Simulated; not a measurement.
# Scatterers in a linear V-Y chain

Which defect blocks the current most, and in which spin?

Program: an electronic-structure code. Level of theory: DFT PBE, plane waves, PAW; relaxation of a chain's period, in the first sound run; inputs show where later runs differ. Results are calculated unless marked as measured.

Most raw output is cut from this account.

In doubt: warnings of the run leave room for a lower electronic state (step 6), so energies may not be the lowest and differences between runs may mislead.

## (1) Set-up

The cell holds 2 atoms: 1 V and 1 Y. Cell: a = 7.500 Å, b = 7.500 Å, c = 6.654 Å, α = 90.0°, β = 90.0°, γ = 90.0°. Vacuum lies along a and b. The structure's axis is c.

## (2) Relaxation of atoms and period

Band widths follow the bond lengths, so the chain is relaxed first. The atoms and the third cell vector are free; the box across stays fixed as vacuum. Moments are seeded so that a magnetic state can form if it lies lower. A Fermi-Dirac smearing is set since the result may be a metal. The pressure printed is a third of the stress's trace over the whole box, vacuum included; only the stress along the axis is relaxed.

Input file input.yaml:

```yaml
crystal:
  lattice:
    - [7.5, 0.0, 0.0]
    - [0.0, 7.5, 0.0]
    - [0.0, 0.0, 6.6542]
  atoms:
    - { symbol: V, position: [0.5, 0.5, 0.0], spin: 3.0 }
    - { symbol: "Y", position: [0.5, 0.5, 0.5], spin: 1.0 }
magnetization:
  spin_polarized: true
kpoints:
  mp_grid: { grid: [1, 1, 13] }
scf:
  occupations: { method: fermi_dirac, width: 0.05 }
hamiltonian:
  xc: pbe
relax:
  cell: { fix: [a, b, alpha, beta, gamma] }
  max_steps: 60
```

Run with:

```console
$ dft run input.yaml --threads 4 --pin off --max-ram 8192MiB --backend cpu --events-out ev --progress --plain --runs-dir out
```

The job ended after 16 s (4 threads of Arm Neoverse V2, shared host; peak memory 0.68 GiB).

Step by step:

| step | energy less that of the first step (eV) | largest force component (eV/Å) | pressure (GPa) | volume (Å³) |
| --- | --- | --- | --- | --- |
| 1 | 0.0000 | 0.0000 | -0.94 | 374.30 |
| 2 | -0.1735 | 0.0000 | -0.88 | 360.50 |
| 3 | -0.3619 | 0.0000 | -0.66 | 342.25 |
| 4 | -0.4630 | 0.0000 | -0.35 | 324.00 |
| 5 | -0.4663 | 0.0000 | -0.11 | 315.65 |
| 6 | -0.4695 | 0.0000 | -0.19 | 318.27 |
| 7 | -0.4697 | 0.0000 | -0.21 | 318.97 |
| 8* | -0.4687 | 0.0000 | -0.21 | 318.97 |

Relaxation steps marked * repeat the geometry before them on a plane-wave basis chosen anew for their cell, so energy and pressure can jump there.

Forces are held to the 16 operations that the run works with; a distortion that breaks them can't arise in this run.

| cell as run | before | after | change |
| --- | --- | --- | --- |
| c (Å) | 6.654 | 5.671 | -14.8 % |

The relaxed structure:

```cif
data_structure
_symmetry_space_group_name_H-M 'P 1'
_symmetry_Int_Tables_number 1
_cell_length_a 7.5000
_cell_length_b 7.5000
_cell_length_c 5.6706
_cell_angle_alpha 90.000
_cell_angle_beta 90.000
_cell_angle_gamma 90.000
_cell_volume 318.97
loop_
_atom_site_label
_atom_site_type_symbol
_atom_site_fract_x
_atom_site_fract_y
_atom_site_fract_z
_atom_site_occupancy
V1 V 0.50000 0.50000 0.00000 1
Y2 Y 0.50000 0.50000 0.50000 1
```

Numbers from this step:

```
energy at zero smearing    : -6754.5288 eV
total moment               : 5.979 μB
absolute moment            : 5.979 μB
cell length along the wire : 5.671 Å
```

Site moment by atom:

| atom | site moment (μB) |
| --- | --- |
| V1 | 3.28 |
| Y2 | 0.64 |

The cell's length comes to 5.671 Å with an absolute moment of 5.98 μB a cell. That is -15 % against the start, more than a small adjustment.

## (3) The perfect wire

This step: DFT PBE, plane waves, PAW; channels and complex bands of a perfect chain.

At the relaxed period the Bloch states of the perfect chain are found at each energy: those that move forward count the open channels, and those that decay describe how a disturbance dies away inside the wire itself. An energy step of 0.035 eV is under the 0.039 eV that the program asks for its thermal average at 300 K.

input.yaml, the sections that differ from step 2:

```yaml
crystal:
  lattice:
    - [7.5, 0.0, 0.0]
    - [0.0, 7.5, 0.0]
    - [0.0, 0.0, 5.6706476828]
  atoms:
    - { symbol: V, position: [0.5, 0.5, 0.0], spin: 3.28 }
    - { symbol: "Y", position: [0.5, 0.5, 0.5], spin: 0.64 }
kpoints:
  mp_grid: { grid: [1, 1, 15] }
output:
  transmission:
    e_range: [-2, 2]
    de: 0.035
    kmesh: [1, 1]
    reduced_basis: true
    leads: [[0, 0]]
# magnetization, scf, hamiltonian: as in step 2
# relax: removed
```

The job ended after 25 s (4 threads; peak memory 0.66 GiB).

This step gave:

| Property | Result |
| --- | --- |
| energy at zero smearing | -6754.5264 eV |
| channels at the energy nearest the Fermi level, spin up | 3 |
| channels at the energy nearest the Fermi level, spin down | 0 |
| conductance of the lead as this run defines it | 1.511 G₀ |
| slowest decay in the lead at the energy nearest the Fermi level | 0.0429 Å⁻¹ |
| band gap | 0 eV |

Open channels of the lead against energy, zero at the Fermi level:

| energy (eV) | spin up | spin down |
| --- | --- | --- |
| -2.00 | 1 | 0 |
| -1.90 | 1 | 0 |
| -1.79 | 1 | 1 |
| -1.69 | 1 | 1 |
| -1.58 | 0 | 1 |
| -1.48 | 0 | 1 |
| -1.37 | 3 | 1 |
| -1.23 | 3 | 1 |
| -1.12 | 4 | 1 |
| -1.02 | 4 | 1 |
| -0.92 | 4 | 1 |
| -0.81 | 4 | 1 |
| -0.70 | 2 | 1 |
| -0.60 | 2 | 1 |
| -0.49 | 2 | 1 |
| -0.39 | 1 | 0 |
| -0.28 | 5 | 0 |
| -0.18 | 5 | 0 |
| -0.07 | 3 | 0 |
| -0.01 | 3 | 0 |
| 0.07 | 3 | 0 |
| 0.17 | 3 | 1 |
| 0.28 | 3 | 2 |
| 0.38 | 3 | 2 |
| 0.48 | 4 | 4 |
| 0.59 | 4 | 2 |
| 0.69 | 5 | 2 |
| 0.80 | 6 | 2 |
| 0.91 | 2 | 2 |
| 1.01 | 1 | 0 |
| 1.11 | 1 | 3 |
| 1.22 | 1 | 4 |
| 1.36 | 1 | 1 |
| 1.47 | 1 | 1 |
| 1.57 | 1 | 1 |
| 1.68 | 1 | 3 |
| 1.78 | 1 | 3 |
| 1.89 | 1 | 3 |
| 1.99 | 0 | 1 |

Spin up; the slowest values at each energy, most degenerate partners merged, listed up to 1.5 1/Å. Im kz of the slowest decaying states against energy, zero at the Fermi level:

| energy (eV) | decay 1 (Å⁻¹) | decay 2 (Å⁻¹) | decay 3 (Å⁻¹) | decay 4 (Å⁻¹) |
| --- | --- | --- | --- | --- |
| -2.0000 | 0.404 | 0.477 | 0.860 | 0.905 |
| -1.7550 | 0.306 | 0.398 | 0.806 | 0.852 |
| -1.5100 | 0.0141 | 0.145 | 0.298 | 0.746 |
| -1.2650 | 0.132 | 0.678 | 0.724 | 0.984 |
| -0.9850 | 0.582 | 0.629 | 0.947 | 1.06 |
| -0.7400 | 0.0150 | 0.471 | 0.520 | 0.913 |
| -0.4950 | 0.0600 | 0.294 | 0.352 | 0.878 |
| -0.2500 | 0.106 | 0.842 | 0.956 | 1.15 |
| -0.0050 | 0.116 | 0.224 | 0.264 | 0.804 |
| 0.2400 | 0.0897 | 0.271 | 0.321 | 0.764 |
| 0.4850 | 0.223 | 0.297 | 0.723 | 0.837 |
| 0.7650 | 0.0881 | 0.673 | 0.785 | 0.984 |
| 1.0100 | 0.109 | 0.121 | 0.138 | 0.268 |
| 1.2550 | 0.181 | 0.205 | 0.380 | 0.441 |
| 1.5000 | 0.208 | 0.258 | 0.493 | 0.535 |
| 1.7450 | 0.195 | 0.317 | 0.495 | 0.543 |

Spin down; the slowest values at each energy, most degenerate partners merged, listed up to 1.5 1/Å. Im kz of the slowest decaying states against energy, zero at the Fermi level:

| energy (eV) | decay 1 (Å⁻¹) | decay 2 (Å⁻¹) | decay 3 (Å⁻¹) | decay 4 (Å⁻¹) |
| --- | --- | --- | --- | --- |
| -2.000 | 0.162 | 0.733 | 0.816 | 1.05 |
| -1.790 | 0.695 | 0.786 | 1.02 | 1.10 |
| -1.615 | 0.663 | 0.760 | 0.993 | 1.07 |
| -1.405 | 0.622 | 0.725 | 0.960 | 1.04 |
| -1.195 | 0.578 | 0.689 | 0.925 | 1.01 |
| -0.985 | 0.532 | 0.649 | 0.889 | 0.972 |
| -0.810 | 0.490 | 0.613 | 0.856 | 0.940 |
| -0.600 | 0.434 | 0.565 | 0.815 | 0.901 |
| -0.390 | 0.0198 | 0.371 | 0.510 | 0.770 |
| -0.215 | 0.0509 | 0.309 | 0.457 | 0.730 |
| -0.005 | 0.0428 | 0.211 | 0.381 | 0.677 |
| 0.205 | 0.279 | 0.616 | 0.714 | 0.839 |
| 0.415 | 0.0634 | 0.544 | 0.649 | 0.803 |
| 0.590 | 0.0298 | 0.471 | 0.586 | 0.772 |
| 0.800 | 0.0686 | 0.350 | 0.492 | 0.732 |
| 1.010 | 0.0265 | 0.0481 | 0.104 | 0.352 |
| 1.185 | 0.148 | 0.649 | 0.819 | 1.08 |
| 1.395 | 0.0824 | 0.144 | 0.161 | 0.236 |
| 1.605 | 0.0507 | 0.103 | 0.301 | 0.309 |
| 1.815 | 0.100 | 0.321 | 0.352 | 0.440 |

By hand: the program gives 2.0815 × 10^14 S/m² over the cell's cross-section of 56.25 Å² = 5.625 × 10^-19 m², so one cell conducts 1.171 × 10^-4 S. Divided by G0 = 2e²/h = 7.748 × 10^-5 S this is 1.51 G0, a resistance of 8.54 kΩ.

At the computed energy nearest the Fermi level there are 3 spin-up and 0 spin-down channels, and the thermal average gives 1.51 G₀.

## (4) Relaxing the junction

This step: DFT PBE, plane waves, PAW; relaxation of a junction in a chain, ends held.

System of this step: linear V-Y chain, one V replaced by Cs. The cell holds 12 atoms: 5 V, 6 Y and 1 Cs. Cell: a = 7.500 Å, b = 7.500 Å, c = 35.662 Å, α = 90.0°, β = 90.0°, γ = 90.0°. Vacuum lies along a and b. The structure's axis is c.

0 atom at the defect is free to relax, while 12 are held, a defect atom among them, so that the ends still repeat as a lead.

Input file input.yaml:

```yaml
crystal:
  lattice:
    - [7.5, 0.0, 0.0]
    - [0.0, 7.5, 0.0]
    - [0.0, 0.0, 35.6618860969]
  atoms:
    - { symbol: V, position: [0.5, 0.5, 0.0], spin: 3.28 }
    - { symbol: "Y", position: [0.5, 0.5, 0.079505717], spin: 0.64 }
    - { symbol: V, position: [0.5, 0.5, 0.159011435], spin: 3.28 }
    - { symbol: "Y", position: [0.5, 0.5, 0.238517152], spin: 0.64 }
    - { symbol: V, position: [0.5, 0.5, 0.31802287], spin: 3.28 }
    - { symbol: "Y", position: [0.5, 0.5, 0.397528587], spin: 0.64 }
    - { symbol: Cs, position: [0.5, 0.5, 0.5] }
    - { symbol: "Y", position: [0.5, 0.5, 0.602471413], spin: 0.64 }
    - { symbol: V, position: [0.5, 0.5, 0.68197713], spin: 3.28 }
    - { symbol: "Y", position: [0.5, 0.5, 0.761482848], spin: 0.64 }
    - { symbol: V, position: [0.5, 0.5, 0.840988565], spin: 3.28 }
    - { symbol: "Y", position: [0.5, 0.5, 0.920494283], spin: 0.64 }
magnetization:
  spin_polarized: true
kpoints:
  mp_grid: { grid: [1, 1, 2] }
scf:
  occupations: { method: fermi_dirac, width: 0.05 }
hamiltonian:
  xc: pbe
relax:
  constraints: [{ sites: [0, 1, 2, 3, 4, 5, 6, 7, 8, 9, 10, 11] }]
  f_tol: 0.03
  max_steps: 40
```

The job ended after 0.05 s (4 threads; peak memory 0.09 GiB).

The input was rejected at the start.

The program's message: “Error: invalid value for `relax.constraints`: every degree of freedom is frozen — there is nothing to relax (a `cell:` block would make this a fixed-fractional-coordinate cell relaxation)”

## (5) The open system, defect abrupt collinear domain wall

This step: DFT PBE, plane waves, PAW; transmission of a junction in a chain.

System of this step: linear V-Y chain, abrupt collinear domain wall. The cell holds 12 atoms: 6 V and 6 Y. Cell: a = 7.500 Å, b = 7.500 Å, c = 34.024 Å, α = 90.0°, β = 90.0°, γ = 90.0°. Vacuum lies along a and b. The structure's axis is c.

The cell is now read as a scatterer between two semi-infinite leads, named by two sites one period apart. The scattering states in its self-consistent potential are matched to the leads' states at each energy. One point across is taken, as for a wire in vacuum.

Input file input.yaml:

```yaml
crystal:
  lattice:
    - [7.5, 0.0, 0.0]
    - [0.0, 7.5, 0.0]
    - [0.0, 0.0, 34.0238860969]
  atoms:
    - { symbol: V, position: [0.5, 0.5, 0.0], spin: 3.28 }
    - { symbol: "Y", position: [0.5, 0.5, 0.083333333], spin: 0.64 }
    - { symbol: V, position: [0.5, 0.5, 0.166666667], spin: 3.28 }
    - { symbol: "Y", position: [0.5, 0.5, 0.25], spin: 0.64 }
    - { symbol: V, position: [0.5, 0.5, 0.333333333], spin: 3.28 }
    - { symbol: "Y", position: [0.5, 0.5, 0.416666667], spin: 0.64 }
    - { symbol: V, position: [0.5, 0.5, 0.5], spin: -3.28 }
    - { symbol: "Y", position: [0.5, 0.5, 0.583333333], spin: -0.64 }
    - { symbol: V, position: [0.5, 0.5, 0.666666667], spin: -3.28 }
    - { symbol: "Y", position: [0.5, 0.5, 0.75], spin: -0.64 }
    - { symbol: V, position: [0.5, 0.5, 0.833333333], spin: -3.28 }
    - { symbol: "Y", position: [0.5, 0.5, 0.916666667], spin: -0.64 }
magnetization:
  spin_polarized: true
kpoints:
  mp_grid: { grid: [1, 1, 4] }
scf:
  occupations: { method: fermi_dirac, width: 0.05 }
hamiltonian:
  xc: pbe
output:
  transmission:
    e_range: [-2, 2]
    de: 0.035
    kmesh: [1, 1]
    reduced_basis: true
    leads: [[0, 2], [6, 8]]
  write_potential: true
  write_density: true
  volumetric_format: npy
```

Elapsed: 2.7 min, on 4 threads; peak memory 3.2 GiB; 10 min of CPU time.

Numbers from this step:

```yaml
energy_at_zero_smearing: -40527.1587 eV
absolute_moment: 33.56 μB
transmission_at_the_energy_nearest_the_fermi_level_spin_up: 0
transmission_at_the_energy_nearest_the_fermi_level_spin_down: 0
step_of_the_lead_s_hamiltonian: 417.7 meV
slowest_decay_in_the_lead_at_the_energy_nearest_the_fermi_level: 0.0461 Å⁻¹
conductance_of_the_junction: 0.003064 G₀
```

Transmission against energy, zero at the Fermi level:

| energy (eV) | spin up | spin down |
| --- | --- | --- |
| -2.000 | 0 | 0 |
| -1.790 | 0.106 | 0.117 |
| -1.650 | 0.558 | 0.569 |
| -1.615 | 0.545 | 0.552 |
| -1.405 | 0 | 0 |
| -1.335 | 0.994 | 0.991 |
| -1.195 | 0.955 | 0.952 |
| -0.985 | 0.923 | 0.928 |
| -0.810 | 0.899 | 0.912 |
| -0.600 | 0 | 0 |
| -0.530 | 0.702 | 0.729 |
| -0.390 | 0.444 | 0.473 |
| -0.215 | 0 | 0 |
| -0.005 | 0 | 0 |
| 0.205 | 0.863 | 0.833 |
| 0.415 | 0.981 | 0.972 |
| 0.555 | 2.60 | 2.59 |
| 0.590 | 2.30 | 2.27 |
| 0.800 | 0.813 | 0.823 |
| 1.010 | 0 | 0 |
| 1.185 | 0.498 | 0.499 |
| 1.395 | 0.157 | 0.158 |
| 1.605 | 0.348 | 0.344 |
| 1.815 | 0.346 | 0.345 |

Open channels of the lead against energy, zero at the Fermi level:

| energy (eV) | spin up | spin down |
| --- | --- | --- |
| -2.00 | 1 | 0 |
| -1.90 | 1 | 0 |
| -1.79 | 1 | 1 |
| -1.69 | 1 | 1 |
| -1.58 | 1 | 1 |
| -1.48 | 0 | 1 |
| -1.37 | 3 | 1 |
| -1.23 | 3 | 1 |
| -1.12 | 4 | 1 |
| -1.02 | 4 | 1 |
| -0.92 | 4 | 1 |
| -0.81 | 4 | 1 |
| -0.70 | 2 | 1 |
| -0.60 | 0 | 1 |
| -0.49 | 2 | 1 |
| -0.39 | 1 | 1 |
| -0.28 | 3 | 0 |
| -0.18 | 5 | 0 |
| -0.07 | 3 | 0 |
| -0.01 | 3 | 0 |
| 0.07 | 3 | 0 |
| 0.17 | 3 | 1 |
| 0.28 | 3 | 2 |
| 0.38 | 3 | 2 |
| 0.48 | 4 | 4 |
| 0.59 | 4 | 4 |
| 0.69 | 5 | 2 |
| 0.80 | 5 | 2 |
| 0.91 | 5 | 2 |
| 1.01 | 2 | 0 |
| 1.11 | 1 | 1 |
| 1.22 | 1 | 4 |
| 1.36 | 1 | 2 |
| 1.47 | 1 | 1 |
| 1.57 | 1 | 1 |
| 1.68 | 1 | 3 |
| 1.78 | 1 | 3 |
| 1.89 | 1 | 3 |
| 1.99 | 0 | 3 |

Site moment by atom:

| atom | site moment (μB) |
| --- | --- |
| V1 | 3.23 |
| Y2 | 0.65 |
| V3 | 3.26 |
| Y4 | 0.65 |
| V5 | 3.23 |
| Y6 | 0.00 |
| V7 | -3.23 |
| Y8 | -0.65 |
| V9 | -3.26 |
| Y10 | -0.65 |
| V11 | -3.23 |
| Y12 | 0.00 |

By hand: the program gives 4.2199 × 10^11 S/m² over the cell's cross-section of 56.25 Å² = 5.625 × 10^-19 m², so one cell conducts 2.374 × 10^-7 S. Divided by G0 = 2e²/h = 7.748 × 10^-5 S this is 0.00306 G0, a resistance of 4213 kΩ.

The conductance is 0.00306 G₀, with 3 spin-up and 0 spin-down channels open in the lead; the transmission at the nearest energy alone would give 0 G₀, so T(E) varies within the thermal window. The lead's Hamiltonian steps by 417.7 meV, which the program calls too much for a lead. The largest term of the program's error estimate is over 1000 %.

## (6) Transmission, defect one atom moved sideways, not relaxed

The transmission is computed for this geometry in the same way.

Input file input.yaml:

```yaml
crystal:
  lattice:
    - [7.5, 0.0, 0.0]
    - [0.0, 7.5, 0.0]
    - [0.0, 0.0, 34.0238860969]
  atoms:
    - { symbol: V, position: [0.5, 0.5, 0.0], spin: 3.28 }
    - { symbol: "Y", position: [0.5, 0.5, 0.083333333], spin: 0.64 }
    - { symbol: V, position: [0.5, 0.5, 0.166666667], spin: 3.28 }
    - { symbol: "Y", position: [0.5, 0.5, 0.25], spin: 0.64 }
    - { symbol: V, position: [0.5, 0.5, 0.333333333], spin: 3.28 }
    - { symbol: "Y", position: [0.5, 0.5, 0.416666667], spin: 0.64 }
    - { symbol: V, position: [0.66, 0.5, 0.5], spin: 3.28 }
    - { symbol: "Y", position: [0.5, 0.5, 0.583333333], spin: 0.64 }
    - { symbol: V, position: [0.5, 0.5, 0.666666667], spin: 3.28 }
    - { symbol: "Y", position: [0.5, 0.5, 0.75], spin: 0.64 }
    - { symbol: V, position: [0.5, 0.5, 0.833333333], spin: 3.28 }
    - { symbol: "Y", position: [0.5, 0.5, 0.916666667], spin: 0.64 }
magnetization:
  spin_polarized: true
kpoints:
  mp_grid: { grid: [1, 1, 4] }
scf:
  occupations: { method: fermi_dirac, width: 0.05 }
hamiltonian:
  xc: pbe
output:
  transmission:
    e_range: [-2, 2]
    de: 0.035
    kmesh: [1, 1]
    reduced_basis: true
    leads: [[10, 0]]
  dos: { projected: true, e_range: [-4, 3] }
  write_potential: true
  write_density: true
  volumetric_format: npy
```

The job ended after 2.6 min (4 threads; peak memory 3.5 GiB).

Numbers from this step:

```yaml
energy_at_zero_smearing: -40527.1889 eV
total_moment: 35.62 μB
absolute_moment: 35.62 μB
transmission_at_the_energy_nearest_the_fermi_level_spin_up: 1.184
step_of_the_lead_s_hamiltonian: 14.9 meV
slowest_decay_in_the_lead_at_the_energy_nearest_the_fermi_level: 0.0415 Å⁻¹
conductance_of_the_junction: 0.5998 G₀
```

Table of transmission by energy, zero at the Fermi level:

| energy (eV) | spin up | spin down |
| --- | --- | --- |
| -2.00 | 0.996 | 0 |
| -1.90 | 0.990 | 0 |
| -1.79 | 0.975 | 0.980 |
| -1.69 | 0.928 | 0.975 |
| -1.58 | 0 | 0.985 |
| -1.48 | 0 | 0.995 |
| -1.37 | 1.06 | 1.000 |
| -1.23 | 1.18 | 0.996 |
| -1.12 | 1.44 | 0.988 |
| -1.02 | 1.65 | 0.983 |
| -0.92 | 1.83 | 0.983 |
| -0.88 | 1.85 | 0.985 |
| -0.81 | 1.74 | 0.991 |
| -0.70 | 0.772 | 0.999 |
| -0.60 | 0.332 | 0.990 |
| -0.56 | 1.91 | 0.974 |
| -0.49 | 1.40 | 0.889 |
| -0.39 | 0.999 | 0 |
| -0.35 | 1.63 | 0 |
| -0.28 | 1.52 | 0 |
| -0.18 | 1.36 | 0 |
| -0.07 | 1.20 | 0 |
| -0.01 | 1.18 | 0 |
| 0.07 | 1.19 | 0 |
| 0.17 | 1.22 | 0.854 |
| 0.28 | 1.23 | 1.00 |
| 0.38 | 1.29 | 0.823 |
| 0.48 | 2.30 | 1.30 |
| 0.56 | 2.69 | 1.02 |
| 0.59 | 1.56 | 0.498 |
| 0.69 | 1.15 | 1.00 |
| 0.80 | 1.86 | 0.813 |
| 0.91 | 0.680 | 0.569 |
| 1.01 | 0.833 | 0 |
| 1.11 | 0.946 | 0.774 |
| 1.22 | 0.315 | 0.989 |
| 1.36 | 0.226 | 1.000 |
| 1.47 | 0.118 | 0.978 |
| 1.57 | 0.0672 | 0.332 |
| 1.68 | 0.0440 | 1.42 |
| 1.78 | 0.0312 | 1.50 |
| 1.89 | 0.0133 | 1.79 |
| 1.99 | 0 | 0.979 |

Table of open channels of the lead by energy, zero at the Fermi level:

| energy (eV) | spin up | spin down |
| --- | --- | --- |
| -2.000 | 1 | 0 |
| -1.790 | 1 | 1 |
| -1.615 | 1 | 1 |
| -1.405 | 3 | 1 |
| -1.195 | 4 | 1 |
| -0.985 | 4 | 1 |
| -0.810 | 4 | 1 |
| -0.600 | 2 | 1 |
| -0.390 | 1 | 0 |
| -0.215 | 5 | 0 |
| -0.005 | 3 | 0 |
| 0.205 | 3 | 2 |
| 0.415 | 3 | 2 |
| 0.590 | 4 | 2 |
| 0.800 | 6 | 2 |
| 1.010 | 1 | 0 |
| 1.185 | 1 | 3 |
| 1.395 | 1 | 1 |
| 1.605 | 1 | 1 |
| 1.815 | 1 | 3 |

(Part 1 of 2 ends here.)

[Logs are printed without paths, hosts, clocks, repeated set-up lines and the standing remarks that a program may print on its own settings, such as how far it seeks lower states.]

[Hosts, paths, dates, database ids (printed as entryN), source tags and the programs' standing remarks are cut or masked in the printed files.]
